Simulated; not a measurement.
## Σ3 (112)[1-10] symmetric tilt boundary in a CdSe-HgSe solid solution (48 atoms): a reference run and its variants

The cell holds 48 atoms: 7 Hg, 24 Se and 17 Cd. Cell: a = 4.297 Å, b = 10.526 Å, c = 30.706 Å, α = 90.0°, β = 90.0°, γ = 90.0°. It derives from CdSe and HgSe. Zinc-blende CdSe lattice (a = 6.0773 Å, the value set for the mixture); two grains mirrored in (112), tilt axis [1-10], misorientation 70.53 deg; 1 x 1 boundary periods, 2 lattice periods a grain, two boundaries a cell, upper grain shifted by [0, 0.5] of the boundary cell and opened by 0 Å, no atom removed; 7 of 24 Cd sites given to Hg at random (lattice constant by Vegard's rule between CdSe and HgSe); annealed from 600 K for 3 ps and minimised with a classical potential (one cell length free). Regions: lower grain, 24 atoms (5 Hg, 12 Se and 7 Cd); upper grain, 24 atoms (10 Cd, 12 Se and 2 Hg).

Geometry: as built.

Reference run: Kohn-Sham DFT, PBE, PAW (set soft_2, large core), plane waves, cutoff 420 eV, k-mesh 3×1×1, fermi-dirac smearing of 0.05 eV.

| Property | Result |
| --- | --- |
| r.m.s. force component | 0.2103 eV/Å |
| pressure | 3.026 GPa |
| SCF cycles | 17 |
| time | 69 s on 4 threads of Arm Neoverse V2, shared host |

**Question.** The same geometry is run again with each of these changes. How far do the results move, and how long does each run take?
- support functions medium
- cutoff 300 eV
- cutoff 250 eV
- functional PBEsol
- spin polarised
- small-core PAW
- accuracy high

Differences are against the plane-wave reference (Kohn-Sham DFT, PBE, PAW (set soft_2, large core), plane waves), whose r.m.s. force component is 0.210 eV/Å. Energies are set beside the reference only for runs with its functional, potentials and electron count. The program adds a Pulay correction for the finite basis to its stress, so pressure follows the cutoff otherwise than in a code without one. Times are for 4 threads of Arm Neoverse V2, shared host. The reference's time includes the DOS and grids, which some other runs skip.

```csv
run,"Δ force, r.m.s. (meV/Å)",share of r.m.s. force (%),Δ energy (meV/atom),Δ pressure (GPa),cycles,time,host memory (GiB)
reference,-,-,-,-,17,69 s,3.7
support functions medium,0.538,0.256,-1.68,0.001,22,2.4 min,2.5
cutoff 300 eV,3.92,1.86,70.3,0.135,17,39 s,2.5
cutoff 250 eV,13.0,6.18,770,-0.0526,17,31 s,2.0
functional PBEsol,28.6,13.6,-,-2.81,17,62 s,3.7
spin polarised,6.27,2.98,-0.245,0.0057,22,2.4 min,5.1
small-core PAW,1.03,0.490,-,-0.0057,15,94 s,4.9
accuracy high,0.012,0.0057,0,0,22,76 s,3.9
```

Among the changes of functional, dispersion, potentials or spin set against this reference, functional PBEsol moves the forces most, by 29 meV/Å r.m.s. (14 %). Among numerical settings the force difference runs from 0.012 meV/Å (accuracy high) to 13 meV/Å (cutoff 250 eV). At 48 atoms the run with support functions medium takes roughly 2.1 times the time of plane waves (whose run also made extra analyses, so the like-for-like ratio is larger), in 22 SCF cycles against 17. Differences between support functions and plane waves include what basis error the plane-wave run still has. The cell is under 6 Å thick along one periodic direction, so every atom has periodic images of itself close by, which move with it and show among its neighbours and in g(r).

[Logs are printed without paths, hosts, clocks, repeated set-up lines and the standing remarks that a program may print on its own settings, such as how far it seeks lower states.]

[Hosts, paths, dates, database ids (printed as entryN), source tags and the programs' standing remarks are cut or masked in the printed files.]
